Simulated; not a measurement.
# (CdS)2(MgS)2 [0001] superlattice, started as wurtzite: phonons and vibrational spectra, part 2 of 2

Wanted: phonon frequencies of (CdS)2(MgS)2 [0001] superlattice, started as wurtzite and what follows from them.

DFT PBEsol, scalar-relativistic, plane waves, PAW.

So far. Step 4 (Relaxing to small forces for the phonons): The largest force component left is 0.36 meV/Å and the pressure is 0.000 GPa, within the tolerances set. The cell now holds 23.63 Å³/atom. The relaxed cell has a = 4.077, c = 13.134 Å (conventional setting).

The structure was built from a prototype and need not be the compound's stable phase.

## 5. Modes at Γ

The zone centre is the only wavevector solved here; it holds the modes that light can see, as far as symmetry allows. The response to a homogeneous field gives the Born charges and the dielectric tensor, and its change with displacement the Raman tensors.

Input file input.yaml:

```yaml
crystal:
  lattice:
    - [4.0771387864, 0.0, 0.0]
    - [-2.0385693932, 3.5309057638, 0.0]
    - [0.0, 0.0, 13.1335113632]
  atoms:
    - { symbol: Cd, position: [0.3333333333, 0.6666666667, -0.0038545991] }
    - { symbol: Cd, position: [0.6666666667, 0.3333333333, 0.2544814727] }
    - { symbol: Mg, position: [0.3333333333, 0.6666666667, 0.5018191594] }
    - { symbol: Mg, position: [0.6666666667, 0.3333333333, 0.7435308425] }
    - { symbol: S, position: [0.3333333333, 0.6666666667, 0.1885299746] }
    - { symbol: S, position: [0.6666666667, 0.3333333333, 0.4469010346] }
    - { symbol: S, position: [0.3333333333, 0.6666666667, 0.6881976164] }
    - { symbol: S, position: [0.6666666667, 0.3333333333, 0.9303944989] }
kpoints:
  mp_grid: { grid: [6, 6, 2] }
hamiltonian:
  xc: pbesol
scf:
  occupations: { method: fixed }
output:
  eigenvalues: true
phonons:
  method: dfpt
  dielectric: true
  rigid_motions: translations
  raman: true
```

Started as:

```sh
> dft run input.yaml --threads 8 --pin off --max-ram 14336MiB --backend cpu --events-out ev --progress --plain --runs-dir out
```

Numbers of over 12 decimals in the logs are rounded to 6 here.

What it wrote:

```text
[...]
Crystal: 8 atoms, lattice volume = 189.070 Å³
Basis set: ecut = 420 eV, 3655 PW (Γ), exchange–correlation on 60×60×180 points (8 copies of the dense FFT grid, shifted against one another)
Bands: 51, of which v1, the nominal top of the filled ones, is band 42 counted from 1 (41 counted from 0)
Symmetry: 6 space group operations
k-points: 26 of 72 (irreducible under 2 space group operations, time reversal used)
[...]
SCF iter   1: F=—  HF=-23740.005529 eV  |F-HF|=—  |Δ(HF+E_count)|=         —  Δρ=4.53e-3  dr2=7.67e-2  ethr=1.77e-3  ⟨swp⟩=5.0  Hψ=4112  notcnv=0  defer=171
[...]
SCF iter  10: F=-23739.985875 eV  HF=-23739.985875 eV  |F-HF|=3.64e-12  |Δ(HF+E_count)|=  1.27e-10  Δρ=2.21e-7  dr2=8.78e-11  ethr=1.00e-12  ⟨swp⟩=15.0  Hψ=8562  notcnv=0
SCF 1 converged in 10 iterations: F = -23739.985875 eV  dr2 = 8.78e-11
[...]
DFPT response loops at Γ: preconditioner auto → Resta (q_TF=auto, 2.383 Å⁻¹)  ε∞=5.8 (no band partly filled); β = 1.00, the filter's whole step (`scf.mixing.beta` (0.50) is not read by the response loops at its default; to damp them type it under 1.00, their step now; it binds the ground state too); Broyden in place of MSR1
── the response to a field inside a basis, on 10×10×4 k-points: an SCF that follows is theirs, and a resumed run solves both again ──
Bands: 43, of which v1, the nominal top of the filled ones, is band 42 counted from 1 (41 counted from 0)
k-points: 110
[...]
Eigensolver: Dense (110 Hₖ)
SCF iter   1: F=—  HF=-23739.726552 eV  |F-HF|=—  |Δ(HF+E_count)|=         —  Δρ=5.07e-4  dr2=1.71e-4  ethr=1.00e-1
[...]
SCF iter   8: F=-23739.726616 eV  HF=-23739.726616 eV  |F-HF|=7.28e-12  |Δ(HF+E_count)|=  1.06e-10  Δρ=1.22e-7  dr2=2.73e-11  ethr=1.00e-12
SCF 1 converged in 8 iterations: F = -23739.726616 eV  dr2 = 2.73e-11
[...]
WARN: field response: ε∞ stands inside a basis, on 10×10×4 points; the force constants stand on the 6×6×2 k-mesh, whose period is 11.03 times the interband length at k = (0.0000, 0.0000, 0.0000), direct gap 1.771 eV, under 14: take them and everything formed from them as unconverged, and compare with a denser kpoints.mp_grid
SCF converged after 10 iterations
Free energy (F): -23739.985875 eV
[...]
Internal energy: -23739.985875 eV  (E = F + TS)
E sigma→0 (E₀):  -23739.985875 eV
Fermi energy:    5.382883 eV
[...]
--- Band table (eV; the first three rows and the last of 26) ---
  k-point 0: bands = [... 38 lower, 5.0033, 5.1402, 5.3829, 5.3829, 7.1539, 8.3676, 9.0205, 9.3200, ... 5 higher]
  k-point 1: bands = [... 38 lower, 5.0172, 5.0172, 5.3761, 5.3761, 7.6522, 8.1651, 8.8503, 9.2639, ... 5 higher]
  k-point 2: bands = [... 38 lower, 4.4047, 4.7189, 4.9781, 5.1653, 8.1717, 9.1948, 9.7490, 9.9858, ... 5 higher]
  k-point 25: bands = [... 38 lower, 3.7924, 3.9907, 4.2319, 4.3792, 9.2190, 9.7605, 10.2258, 10.4060, ... 5 higher]
--- Phonons (Γ-DFPT): 16 representative perturbations + reference, on 26 of 72 k-points (Σ response iterations 54) ---
  k mesh reduced under 2 symmetry operations, with k and −k counted as one. Each operation leaves every solved perturbation unchanged. A smaller set is not considered because the run solves the response to a homogeneous field
  ASR residual: 1.294e-4 → 0.000e0 eV/Å²; symmetrization residual: 1.578e-5 eV/Å²
  ASR residual per site (eV/Å²): 2.98e-5 1.94e-5 1.29e-4 2.11e-5 1.23e-5 4.14e-5 3.85e-5 6.60e-5
  Γ frequencies (cm⁻¹): 0.00 0.00 0.00 37.49 37.49 48.22 48.22 74.59 74.59 108.21 130.49 210.63 244.96 244.96 251.59 251.59 256.95 291.56 322.59 322.59 327.07 327.07 352.70 359.72
  ε∞ (high-frequency dielectric tensor):
        5.082073     0.000000     0.000000
        0.000000     5.082073    -0.000000
        0.000000     0.000000     5.056594
  ε⁰ (static dielectric tensor: ions relaxed, cell fixed):
        7.864741     0.000000     0.000000
        0.000000     7.864741     0.000000
        0.000000     0.000000     8.381187
  ε⁰ − ε∞ (ionic part):
        2.782669     0.000000     0.000000
        0.000000     2.782669     0.000000
        0.000000     0.000000     3.324594
  softest optical mode at Γ: 37.49 cm⁻¹; the repairs (sum rule, projections) moved no ω² at Γ by more than (2.38 cm⁻¹)²
  Born effective charges Z* (e; rows j = field, columns β = displacement):
    site 0:
         2.07469   -0.00000    0.00000
        -0.00000    2.07469   -0.00000
         0.00000   -0.00000    1.96861
    site 1:
         2.09523   -0.00000    0.00000
         0.00000    2.09523   -0.00000
         0.00000   -0.00000    1.80150
    site 2:
         1.88872   -0.00000    0.00000
        -0.00000    1.88872    0.00000
         0.00000    0.00000    2.06782
    site 3:
         1.84925   -0.00000    0.00000
         0.00000    1.84925    0.00000
         0.00000    0.00000    2.37509
    site 4:
        -2.05458    0.00000   -0.00000
         0.00000   -2.05458    0.00000
        -0.00000   -0.00000   -1.83930
    site 5:
        -1.85645   -0.00000   -0.00000
         0.00000   -1.85645    0.00000
        -0.00000   -0.00000   -2.09560
    site 6:
        -1.90491    0.00000   -0.00000
         0.00000   -1.90491    0.00000
        -0.00000   -0.00000   -2.25659
    site 7:
        -2.09195   -0.00000   -0.00000
         0.00000   -2.09195   -0.00000
        -0.00000   -0.00000   -2.02152
  Z* charge neutrality: 2.670e-2 e pre-enforcement
  solved inside a basis spanned on kpoints, on 10×10×4 k-points transformed towards the longest dipole: ε∞ is read to err by 2.5e-2, Z* by 3.5e-2 e (field_mesh: kpoints solves on kpoints); Z* is corrected for what the basis lacks
  Raman tensors (in the event stream and the table raman_tensors.tsv): an entry may err by 4.5e-1 Å², one of the second-order susceptibility by 6.9e-1 pm/V (basis, points and sum rule); their sum over the sites missed zero by 4.701e-3 Å² ahead of its enforcement
  optical modes at Γ without the LO–TO term, one row a degenerate level:
      ω (cm⁻¹)  modes    IR ((D/Å)²/amu)  static Raman (Å⁴/amu)  depolarisation
         37.49      2             0.0002                 1.0990           0.750
         48.22      2             0.0198                 3.0840           0.750
         74.59      2             0.0007                 0.7249           0.750
        108.21      1             0.0465                 6.2730           0.136
        130.49      1             0.2040                 0.0052           0.197
        210.63      1             0.1277                13.0439           0.251
        244.96      2            15.7476                 2.1465           0.750
        251.59      2             0.0196                13.9634           0.750
        256.95      1            13.0591                 2.0273           0.000
        291.56      1             0.1680                 4.0901           0.141
        322.59      2             4.5018                 8.5479           0.750
        327.07      2            19.0997                 3.2165           0.750
        352.70      1             9.4605                15.5866           0.083
        359.72      1             0.0087                11.7839           0.747
  optical modes at Γ + LO–TO along q̂ = [1.0000, 0.0000, 0.0000]:
      ω (cm⁻¹)  modes    IR ((D/Å)²/amu)  static Raman (Å⁴/amu)  depolarisation
         37.49      1             0.0001                 0.5495           0.750
         37.49      1             0.0000                 0.5544           0.750
         48.22      1             0.0099                 1.5420           0.750
         48.36      1             0.0041                 1.5044           0.750
         74.59      1             0.0004                 0.3624           0.750
         74.60      1             0.0001                 0.3655           0.750
        108.21      1             0.0465                 6.2730           0.136
        130.49      1             0.2040                 0.0052           0.197
        210.63      1             0.1277                13.0439           0.251
        244.96      1             7.8738                 1.0733           0.750
        251.58      1             0.0007                 7.1169           0.750
        251.59      1             0.0098                 6.9817           0.750
        256.95      1            13.0591                 2.0273           0.000
        264.90      1             2.3748                 0.6584           0.750
        291.56      1             0.1680                 4.0901           0.141
        322.59      1             2.2509                 4.2740           0.750
        323.40      1             0.0207                 4.3331           0.750
        327.07      1             9.5498                 1.6083           0.750
        352.70      1             9.4605                15.5866           0.083
        359.72      1             0.0087                11.7839           0.747
        374.16      1            17.2942                 5.8361           0.750
  optical modes at Γ + LO–TO along q̂ = [0.0000, 1.0000, 0.0000]:
      ω (cm⁻¹)  modes    IR ((D/Å)²/amu)  static Raman (Å⁴/amu)  depolarisation
         37.49      1             0.0001                 0.5495           0.750
         37.49      1             0.0000                 0.5544           0.750
         48.22      1             0.0099                 1.5420           0.750
         48.36      1             0.0041                 1.5044           0.750
         74.59      1             0.0004                 0.3624           0.750
[...]
optical modes at Γ + LO–TO along q̂ = [0.0000, 0.0000, 1.0000]:
      ω (cm⁻¹)  modes    IR ((D/Å)²/amu)  static Raman (Å⁴/amu)  depolarisation
[...]
74.59      2             0.0007                 0.7249           0.750
        108.47      1             0.0139                 6.1174           0.150
        131.46      1             0.0634                 0.0272           0.677
        210.89      1             0.0188                12.7142           0.274
        244.96      2            15.7476                 2.1465           0.750
        251.59      2             0.0196                13.9634           0.750
        288.38      1             2.0158                 3.1512           0.226
        295.23      1             2.7740                 2.0117           0.029
        322.59      2             4.5018                 8.5479           0.750
        327.07      2            19.0997                 3.2165           0.750
        359.71      1             0.0006                11.3490           0.740
        395.18      1            18.1881                28.3921           0.294
```

The job ended after 8.8 min (8 threads of Intel Xeon Platinum 8488C (Sapphire Rapids), shared host; peak memory 3.8 GiB).

Reading the cycles: dr2 is the Hartree energy of the density residual (eV), the measure of convergence; HF is the Harris–Foulkes estimate of the energy, which meets the free energy F at convergence.

Numbers from this step:

| Item | Value |
| --- | --- |
| sum-rule residual before enforcement | 1.29e-4 eV/Å² |
| miss of the charge sum rule | 0.02670 e |
| estimated error of the dielectric tensor | 0.02452 |
| estimated error of the Born charges | 0.03519 e |
| point group | 3m |
| highest optical mode at the zone centre (no LO-TO term) | 359.7 cm⁻¹ |
| lowest optical zone-centre mode | 37.49 cm⁻¹ |
| mean high-frequency dielectric constant | 5.074 |
| largest Born charge (third of the trace) | -2.069 e |
| mean static dielectric constant | 8.037 |
| top of the zone-centre spectrum with the field | 395.2 cm⁻¹ |

Without the LO-TO term. Patterns of degenerate modes are one choice out of their space. The modes at Γ (shares of kinetic energy by element, %):

| mode | frequency (cm⁻¹) | symmetry | Cd % | Mg % | S % |
| --- | --- | --- | --- | --- | --- |
| 1 | 0.0 | acoustic | 56 | 12 | 32 |
| 2 | 0.0 | acoustic | 56 | 12 | 32 |
| 3 | 0.0 | acoustic | 56 | 12 | 32 |
| 4 | 37.5 | E | 79 | 1 | 19 |
| 5 | 37.5 | E | 79 | 1 | 19 |
| 6 | 48.2 | E | 24 | 31 | 45 |
| 7 | 48.2 | E | 24 | 31 | 45 |
| 8 | 74.6 | E | 2 | 43 | 55 |
| 9 | 74.6 | E | 2 | 43 | 55 |
| 10 | 108.2 | A1 | 82 | 3 | 15 |
| 11 | 130.5 | A1 | 28 | 29 | 43 |
| 12 | 210.6 | A1 | 13 | 40 | 47 |
| 13 | 245.0 | E | 21 | 0 | 79 |
| 14 | 245.0 | E | 21 | 0 | 79 |
| 15 | 251.6 | E | 18 | 0 | 82 |
| 16 | 251.6 | E | 18 | 0 | 82 |
| 17 | 256.9 | A1 | 14 | 9 | 77 |
| 18 | 291.6 | A1 | 4 | 0 | 96 |
| 19 | 322.6 | E | 0 | 56 | 44 |
| 20 | 322.6 | E | 0 | 56 | 44 |
| 21 | 327.1 | E | 0 | 56 | 44 |
| 22 | 327.1 | E | 0 | 56 | 44 |
| 23 | 352.7 | A1 | 2 | 50 | 49 |
| 24 | 359.7 | A1 | 1 | 57 | 42 |

Displacements in mode 4 (37.5 cm⁻¹), the largest set to 1:
```
Cd1 -0.01 -0.91  0.00
Cd2  0.01  1.00  0.00
Mg3  0.00  0.10  0.00
Mg4  0.00 -0.34  0.00
S5   0.01  0.89  0.00
S6   0.00  0.12  0.00
S7   0.00 -0.33  0.00
S8  -0.01 -0.81  0.00
```

Displacements in mode 24 (359.7 cm⁻¹), the largest set to 1:
```
Cd1  0.00  0.00 -0.05
Cd2  0.00  0.00  0.05
Mg3  0.00  0.00  1.00
Mg4  0.00  0.00 -0.90
S5   0.00  0.00 -0.03
S6   0.00  0.00 -0.47
S7   0.00  0.00 -0.38
S8   0.00  0.00  0.81
```

Optical modes at the zone centre, without and with the macroscopic field of the longitudinal modes; each column is sorted by frequency, so a row need not hold one and the same mode. Modes with and without the field, by row:

| rank among optical modes | no field (cm⁻¹) | q along (1, 0, 0) (cm⁻¹) | q along (0, 0, 1) (cm⁻¹) |
| --- | --- | --- | --- |
| 1 | 37.5 | 37.5 | 37.5 |
| 2 | 37.5 | 37.5 | 37.5 |
| 3 | 48.2 | 48.2 | 48.2 |
| 4 | 48.2 | 48.4 | 48.2 |
| 5 | 74.6 | 74.6 | 74.6 |
| 6 | 74.6 | 74.6 | 74.6 |
| 7 | 108.2 | 108.2 | 108.5 |
| 8 | 130.5 | 130.5 | 131.5 |
| 9 | 210.6 | 210.6 | 210.9 |
| 10 | 245 | 245 | 245 |
| 11 | 245 | 251.6 | 245 |
| 12 | 251.6 | 251.6 | 251.6 |
| 13 | 251.6 | 256.9 | 251.6 |
| 14 | 256.9 | 264.9 | 288.4 |
| 15 | 291.6 | 291.6 | 295.2 |
| 16 | 322.6 | 322.6 | 322.6 |
| 17 | 322.6 | 323.4 | 322.6 |
| 18 | 327.1 | 327.1 | 327.1 |
| 19 | 327.1 | 352.7 | 327.1 |
| 20 | 352.7 | 359.7 | 359.7 |
| 21 | 359.7 | 374.2 | 395.2 |

Born charge (rows field, columns displacement) (e), principal values of the symmetric part by kind of site:

| atom | atoms with these values | low | middle | high | mean |
| --- | --- | --- | --- | --- | --- |
| Cd1 | 1 | 1.97 | 2.07 | 2.07 | 2.04 |
| Cd2 | 1 | 1.80 | 2.10 | 2.10 | 2.00 |
| Mg3 | 1 | 1.89 | 1.89 | 2.07 | 1.95 |
| Mg4 | 1 | 1.85 | 1.85 | 2.38 | 2.02 |
| S5 | 1 | -2.05 | -2.05 | -1.84 | -1.98 |
| S6 | 1 | -2.10 | -1.86 | -1.86 | -1.94 |
| S7 | 1 | -2.26 | -1.90 | -1.90 | -2.02 |
| S8 | 1 | -2.09 | -2.09 | -2.02 | -2.07 |

In full for Cd1:

```
2.07 0.00 0.00
0.00 2.07 0.00
0.00 0.00 1.97
```

High-frequency dielectric tensor:

```
5.08 0.00 0.00
0.00 5.08 0.00
0.00 0.00 5.06
```

Static dielectric tensor (ions relaxed, fixed cell):

```
7.86 0.00 0.00
0.00 7.86 0.00
0.00 0.00 8.38
```

Transverse modes. Lines of the infrared spectrum (strongest = 100):

| position (cm⁻¹) | label | relative intensity |
| --- | --- | --- |
| 38 | E | 0.0 |
| 48 | E | 0.1 |
| 75 | E | 0.0 |
| 108 | A1 | 0.2 |
| 130 | A1 | 1.1 |
| 211 | A1 | 0.7 |
| 245 | E | 82 |
| 252 | E | 0.1 |
| 257 | A1 | 68 |
| 292 | A1 | 0.9 |
| 323 | E | 24 |
| 327 | E | 100 |
| 353 | A1 | 50 |
| 360 | A1 | 0.0 |

Activity x (w_L - w)^4 (n + 1)/w, 532 nm, 300 K; the tensors are static ones, while 532 nm light lies above the computed direct gap, where resonance would change the heights; modes without the macroscopic field alone. Raman lines, with heights relative to the strongest:

| position (cm⁻¹) | label | relative intensity |
| --- | --- | --- |
| 38 | E | 58 |
| 48 | E | 100 |
| 75 | E | 10 |
| 108 | A1 | 46 |
| 130 | A1 | 0.0 |
| 211 | A1 | 30 |
| 245 | E | 3.9 |
| 252 | E | 24 |
| 257 | A1 | 3.4 |
| 292 | A1 | 5.7 |
| 323 | E | 10 |
| 327 | E | 3.8 |
| 353 | A1 | 16 |
| 360 | A1 | 12 |

Static second-order susceptibility (pm/V), twice the coefficient d of second-harmonic generation. Second order susceptibility, by row:

| field along | xx | yy | zz | yz | xz | xy |
| --- | --- | --- | --- | --- | --- | --- |
| x | 0 | 0 | 0 | 0 | -6.07 | -2.01 |
| y | -2.01 | 2.01 | 0 | -6.07 | 0 | 0 |
| z | -6.07 | -6.07 | 10.36 | 0 | 0 | 0 |

Before it was imposed, the acoustic sum rule was missed by 1.3e-4 eV/Å² and the charge sum rule by 0.027 e. Small misses are needed for a sound result but don't prove that mesh and cutoff are converged. The lowest optical mode is real, 37.5 cm⁻¹.

The log warns of the k mesh: “the force constants stand on the 6×6×2 k-mesh, whose period is 11.03 times the interband length at k = (0.0000, 0.0000, 0.0000), direct gap 1.771 eV, under 14: take them and everything formed from them as unconverged”.

## 6. Isotope substitution, element Cd, natural mass 112.414 amu

An isotope changes the mass and not the force constants, so no new electronic calculation is needed; the shifts show which modes move this element.

The same force constants with the mass of Cd changed from 112.414 to 115.905 u (phonopy, no LO-TO term). Both lists are sorted by frequency; levels can cross, so a row need not hold one and the same mode. Modes under 3 cm⁻¹ are left out. Isotope shifts, by row:

| q | rank | natural mass (cm⁻¹) | changed mass (cm⁻¹) |
| --- | --- | --- | --- |
| 0 0 0 | 4 | 37.49 | 37.03 |
| 0 0 0 | 5 | 37.49 | 37.03 |
| 0 0 0 | 6 | 48.22 | 48.04 |
| 0 0 0 | 7 | 48.22 | 48.04 |
| 0 0 0 | 8 | 74.59 | 74.57 |
| 0 0 0 | 9 | 74.59 | 74.57 |
| 0 0 0 | 10 | 108.2 | 106.9 |
| 0 0 0 | 11 | 130.5 | 129.9 |
| 0 0 0 | 12 | 210.6 | 210.2 |
| 0 0 0 | 13 | 245 | 244.2 |
| 0 0 0 | 14 | 245 | 244.2 |
| 0 0 0 | 15 | 251.6 | 250.9 |
| 0 0 0 | 16 | 251.6 | 250.9 |
| 0 0 0 | 17 | 256.9 | 256.4 |
| 0 0 0 | 18 | 291.6 | 291.4 |
| 0 0 0 | 19 | 322.6 | 322.6 |
| 0 0 0 | 20 | 322.6 | 322.6 |
| 0 0 0 | 21 | 327.1 | 327.1 |
| 0 0 0 | 22 | 327.1 | 327.1 |
| 0 0 0 | 23 | 352.7 | 352.6 |
| 0 0 0 | 24 | 359.7 | 359.7 |

A mode of this element alone would shift by -1.52 %. The highest zone-centre frequency without the field goes from 359.7 to 359.7 cm⁻¹ (-0.0 %). The product of the frequency ratios over all optical modes at Γ is 0.936; the product rule, (m/m′)^(3k/2) (M′/M)^(3/2) with k = 2 such atoms and M the mass of the cell, gives 0.936.

## 7. Another isotope, element Mg, natural mass 24.305 amu

The same for Mg, from 24.30 to 25.98 u.

A mode of this element alone would shift by -3.28 %. The highest zone-centre frequency without the field goes from 359.7 to 353.1 cm⁻¹ (-1.8 %). The product of the frequency ratios over all optical modes at Γ is 0.829; the product rule, (m/m′)^(3k/2) (M′/M)^(3/2) with k = 2 such atoms and M the mass of the cell, gives 0.829.

## 8. Isotope substitution, element S, natural mass 32.06 amu

The same for S, from 32.06 to 33.97 u.

A mode of this element alone would shift by -2.85 %. The highest zone-centre frequency without the field goes from 359.7 to 355.5 cm⁻¹ (-1.2 %). The product of the frequency ratios over all optical modes at Γ is 0.727; the product rule, (m/m′)^(3k/2) (M′/M)^(3/2) with k = 4 such atoms and M the mass of the cell, gives 0.727.

## 9. What came out

```json
{"space group after relaxation (within 0.01 Å)": "P3m1", "volume per atom": "23.6 Å³", "gap on the k-mesh": "1.77 eV", "highest optical mode at the zone centre (no LO-TO term)": "360 cm⁻¹", "top of the zone-centre spectrum with the field": "395 cm⁻¹", "lowest optical zone-centre mode": "37.5 cm⁻¹", "mean high-frequency dielectric constant": "5.07", "mean static dielectric constant": "8.04", "largest Born charge (third of the trace)": "-2.07 e", "imaginary modes at Γ (the only wavevector solved)": "none"}
```

What this shows: The structure is stable against zone-centre distortions, since no mode there is imaginary; runs at other wavevectors are not part of this account. Without the field, the optical modes at Γ span 37 to 360 cm⁻¹. The dispersion is not part of this account. With the macroscopic field of the longitudinal modes the top of the zone-centre spectrum lies at 395 cm⁻¹, against 360 cm⁻¹ without it. Lattice motion raises the mean dielectric constant from 5.074 to 8.037. The strongest infrared line is at 327 cm⁻¹. Averaged over orientations, the strongest Raman line at 532 nm and 300 K is at 48 cm⁻¹, among the modes without the field; their longitudinal partners can be Raman active too. The tensors are the static, non-resonant ones, while 532 nm light (2.33 eV) lies above the computed gap. With the field response the log warns that the k mesh is coarse for the force constants too, so the frequencies may not be converged. The starting cell was built on a prototype and not taken from a measurement, so the phase need not exist. These are harmonic frequencies at zero temperature: anharmonic shifts, linewidths and thermal expansion are left out.

[Logs are printed without paths, hosts, clocks, repeated set-up lines and the standing remarks that a program may print on its own settings, such as how far it seeks lower states.]

[Hosts, paths, dates, database ids (printed as entryN), source tags and the programs' standing remarks are cut or masked in the printed files.]
